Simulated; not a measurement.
# Calculated records

```
ZnHI: relaxing a made-up structure
1.0
     3.58279    0.00000    0.00000
     0.00000    3.58279    0.00000
     0.00000    0.00000    9.79603
I Zn H
2 2 2
Direct
  0.50000 0.00000 0.28194
  0.00000 0.50000 0.71806
  0.50000 0.00000 0.90200
  0.00000 0.50000 0.09800
  0.50000 0.50000 0.00000
  0.00000 0.00000 0.00000
# method: DFT, PBE, plane-wave PAW, files of the set soft_1, scalar-relativistic, no spin, cell and ions relaxed at zero pressure; PAW set soft_1 (and 1 further level or step)
# program: unnamed code
# settings of one run: cutoff 420 eV, 7×7×3 k-mesh, Fermi-Dirac occupations, smearing width 0.05 eV, PAW set soft 1
# cost: 2 runs, 24 s in all on 4 threads of Arm Neoverse V2, shared host (the runs of this entry)
# notes: Bands cross the Fermi level, so it is a metal or semimetal at this level. Spin-orbit coupling is left out, which can matter for elements this heavy.
# space group, relaxed: P4/nmm
# conventional cell: a = 3.583, b = 3.583, c = 9.796 Å; α = 90.0°, β = 90.0°, γ = 90.0°
# volume per atom: 20.96 Å³ (guess 22.61)
```

[Logs are printed without paths, hosts, clocks, repeated set-up lines and the standing remarks that a program may print on its own settings, such as how far it seeks lower states.]

[Hosts, paths, dates, database ids (printed as entryN), source tags and the programs' standing remarks are cut or masked in the printed files.]
